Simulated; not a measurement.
Entries from a set of simulations; values are calculated unless marked as measured.

```json
{"subject": "The stack of 1T-TiSe2 under Ga2S2, upper layer turned by 180° between two gates", "lattice_ang": [[3.4846, 0.0, 0.0], [-1.7423, 3.0177, -0.0], [0.0, 0.0, 51.532]], "atoms": [["Se", 0.6667, 0.3333, 0.3968], ["Ti", 1.0, 1.0, 0.4268], ["Se", 0.3333, 0.6667, 0.4565], ["S", 1.0, 1.0, 0.5127], ["Ga", 0.3333, 0.6667, 0.5344], ["Ga", 0.3333, 0.6667, 0.5814], ["S", 1.0, 1.0, 0.6032]], "method": "plane-wave DFT, PBEsol-D3(BJ), built-in PAW (and 1 further level or step)", "program": "unnamed code", "settings_of_one_run": "cutoff 420 eV, 48×48×1 k-mesh, Fermi-Dirac occupations, smearing width 0.02585 eV, 2 layers, stack of 1T-TiSe2 under Ga2S2, upper layer turned by 180°, gates two, alike, added electrons 0, PAW set soft 2, distance from the layer to a gate 4.5 Å", "cost": "10 runs, 53 min in all on 4 threads of Arm Neoverse V2, shared host (the runs of this entry)", "notes": "The program’s warnings: xc potential rough in thin density. The main runs have no spin polarisation; a magnetic state could lie lower and would change these results. Spin-orbit coupling is left out.", "results": {"gap_with_uncharged_gates": "none", "gate_voltage_at_10x1e13_holes_per_cm2": "-3.68 V", "gate_voltage_at_10x1e13_electrons_per_cm2": "+3.65 V", "total_capacitance_near_6p5x1e13_holes_per_cm2": "4.37 µF/cm²"}}
```

[Logs are printed without paths, hosts, clocks, repeated set-up lines and the standing remarks that a program may print on its own settings, such as how far it seeks lower states.]

[Hosts, paths, dates, database ids (printed as entryN), source tags and the programs' standing remarks are cut or masked in the printed files.]

[Maps of the electrostatic potential energy from the program leave out the sawtooth potential of an applied field or a dipole correction, so their vacuum need not be flat; planar profiles and work functions include it.]
